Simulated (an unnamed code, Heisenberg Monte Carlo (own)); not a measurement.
# 1 ML Ni on Pt(001), 2 substrate layers: checking a spin model with pencil and paper

Task: from a short table of exchange couplings for 1 ML Ni on Pt(001), 2 substrate layers, derive the molecular field and what follows from it.

Calculated with the unnamed code; PBE; plane-wave spin-polarised DFT, collinear, PAW, exchange couplings from one run's states; PAW set soft_1.

In doubt: couplings from runs with rigid moments are approximate, which bears on exchange couplings and what follows from them.

### 1. Starting point

The cell holds 3 atoms: 2 Pt and 1 Ni. Its edges and angles: a = 2.773 Å, b = 2.773 Å, c = 17.708 Å, α = 90.0°, β = 90.0°, γ = 90.0°. pseudomorphic film on a typed substrate lattice, hard-sphere layer spacings, unrelaxed, 14 A of vacuum. Vacuum lies along c.

### 2. Given

File input.yaml:

```yaml
crystal:
  lattice:
    - [2.773131, 0.0, 0.0]
    - [0.0, 2.773131, 0.0]
    - [0.0, 0.0, 17.708389]
  atoms:
    - { symbol: Pt, position: [0.0, 0.0, 0.395293] }
    - { symbol: Pt, position: [0.5, 0.5, 0.506026] }
    - { symbol: Ni, position: [0.0, 0.0, 0.604707], spin: 0.9 }
magnetization:
  spin_polarized: true
kpoints:
  mp_grid: { grid: [16, 16, 1] }
  band_path:
    path: [[0.0, 0.0, 0.0], [0.0, 0.5, 0.0], [0.5, 0.5, 0.0], [0.0, 0.0, 0.0]]
    npoints: 11
hamiltonian:
  xc: pbe
  pseudopotentials: { kind: paw, paw: { folder: soft_1 } }
scf:
  occupations: { method: fermi_dirac, width: 0.1 }
  lower_state_search: "off"
output:
  write_bands: true
  eigenstates:
    nscf_kmesh: { grid: [24, 24, 1] }
    top_band: c54
    exchange_couplings: { magnetic: [{ species: Ni }] }
checkpoint:
  read: ground.run
```

On the command line:

```
$ dft run input.yaml --threads 4 --pin off --max-ram 8192MiB --backend cpu --events-out ev --progress --plain --runs-dir out
```

Numbers of over 12 decimals in the logs are rounded to 6 here.

Log:

```text
[...]
k-point 0 ↑: bands = [... 23 lower, 1.6642, 1.8011, 2.2994, 2.9020, 2.9020, 2.9440, 3.0689, 5.1133, ... 2 higher]
  k-point 1 ↑: bands = [... 23 lower, 1.7838, 1.8094, 2.2434, 2.6139, 2.9167, 3.0307, 3.2089, 5.3864, ... 2 higher]
  k-point 2 ↑: bands = [... 23 lower, 1.8328, 1.8520, 2.1220, 2.2724, 2.8371, 3.0286, 3.6105, 6.0112, ... 2 higher]
  k-point 44 ↓: bands = [... 23 lower, 2.9750, 3.2906, 3.6851, 4.2199, 6.4595, 6.4595, 10.3782, 10.3782, ... 2 higher]
[key lines of the parts left out:]
SCF converged after 3 iterations
Magnetization: 1.2767 μB (27.6383 up, 26.3617 down)
Free energy (F): -30887.343634 eV
Fermi energy:    3.053060 eV
```

Elapsed: 5.8 min, on 4 threads of Arm Neoverse V2, shared host; peak memory 2.2 GiB.

This run about the ferromagnetic state, at constrained moments, gave the couplings below. The convention is E = −Σ J_ij e_i·e_j over ordered pairs of unit vectors, so every pair counts twice and J > 0 favours parallel moments. The Ni atoms that carry the moments see the same couplings, so one of them stands for all; s is +1 for neighbours whose moment is parallel in this state and −1 for opposed ones.

```tsv
distance (Å)	neighbours z	s	J (meV)
2.77	4	+1	12
3.92	4	+1	1.72
5.55	4	+1	0.234
6.20	8	+1	-0.218
```

Shells beyond 6.20 Å are left out: from this cut on the running sum stays, over the next shells, within 2.5 % of the sum out to 8.3 Å, so closeness to the program's value is partly built in; the exercise shows the formula.

### 3. Mean-field temperature

In mean field each spin sees h = 2 J₀ m along its own direction, with J₀ = Σ z s J (the 2 comes from counting each pair twice). For classical unit spins m = coth x − 1/x with x = h/k_BT, which is x/3 for small x, so order sets in at k_BT = 2 J₀/3.

| distance (Å) | z × s × J | term (meV) | running J₀ (meV) | 2 J₀/3k_B (K) |
| --- | --- | --- | --- | --- |
| 2.77 | 4 × (+1) × (12) | 48 | 48 | 371 |
| 3.92 | 4 × (+1) × (1.72) | 6.88 | 54.9 | 425 |
| 5.55 | 4 × (+1) × (0.234) | 0.936 | 55.8 | 432 |
| 6.20 | 8 × (+1) × (-0.218) | -1.74 | 54.1 | 418 |

With k_B = 0.08617 meV/K: T = 2 × 54.07 / (3 × 0.08617) = 418 K. The program, summing all shells, gives 416 K.

### 4. Spin waves

A small precession e_i ∝ exp(iq·R_i) about the ferromagnet obeys ħω(q) = (2g/μ)[J(0) − J(q)], without damping, with g = 2, μ = 1.279 the moment in Bohr magnetons that a rotation carries, and J(q) = Σ J cos(q·R). At the point M, q = (0.500, 0.500, 0.000) in fractions of the reciprocal vectors:

| distance (Å) | z | Σ cos(q·R) | (z − Σ cos) × J (meV) |
| --- | --- | --- | --- |
| 2.77 | 4 | -4.00 | 96 |
| 3.92 | 4 | 4.00 | 0 |
| 5.55 | 4 | 4.00 | 0 |
| 6.20 | 8 | -8.00 | -3.49 |

The sum is 92.5 meV, so ħω = 4 × 92.51 / 1.279 = 289 meV. The program's branch has 282 meV there.

### 5. Energies of other orders

The energy of a collinear order is −Σ z s J a spin, with the signs s of that order. Summed by program over every pair out to 8.3 Å, against the free energies of self-consistent runs at a smearing of 0.1 eV (meV a magnetic atom, above «ferro +»; q in fractions of the reciprocal vectors of the smallest cell):

| typed order | from the couplings | self-consistent | largest moment (μB) |
| --- | --- | --- | --- |
| antiferro q=(0,1/2,0) +− | 59.1 | 45.4 | 0.58 |
| antiferro q=(1/2,1/2,0) +− | 90.7 | 54.3 | 0.24 |

### 6. Results

```
J₀ from the table                       : 54.1 meV
mean-field temperature by hand          : 418 K
mean-field temperature of the program   : 416 K
magnon at M, by hand and by the program : 289 and 282 meV
```

In words: The table gives J₀ = 54.1 meV and a mean-field temperature of 418 K, 0.66 % from the program's value. Summed by distance, the neighbours at 2.77 Å support the order most, with 48 meV. The couplings miss the energies of the other orders by up to 67 %; leaving out the last 1 Å of pairs moves the sums by up to 1.86 meV.

What this leaves open: Isotropic couplings in fewer than three dimensions give no order above 0 K, so the mean-field number is a scale of the couplings and no transition. Couplings at another state differ pair by pair by 40 % of their summed size (both at rigid moments); this tests the other formula, not the couplings tabled. In sibling runs with other settings (the kind of rotation; 1 of 1 at rigid moments) this order has 298 K in mean field. This exercise is set only for crystals whose listed pairs give the program's mean-field value within 4 %, so that agreement is no test of the method. Temperatures are for classical spins of fixed length. The program's own search for lower states was off in the run that this rests on.

[Logs and program files are shortened in this print: banners, set-up blocks, solver, clock and traceback lines can be left out without a mark of their own.]

[Logs are printed without paths, hosts, clocks, repeated set-up lines and the standing remarks that a program may print on its own settings, such as how far it seeks lower states.]

[Hosts, paths, dates, database ids (printed as entryN), source tags and the programs' standing remarks are cut or masked in the printed files.]

[Where a cell is said to come from a database of computed structures, the database is the Materials Project.]
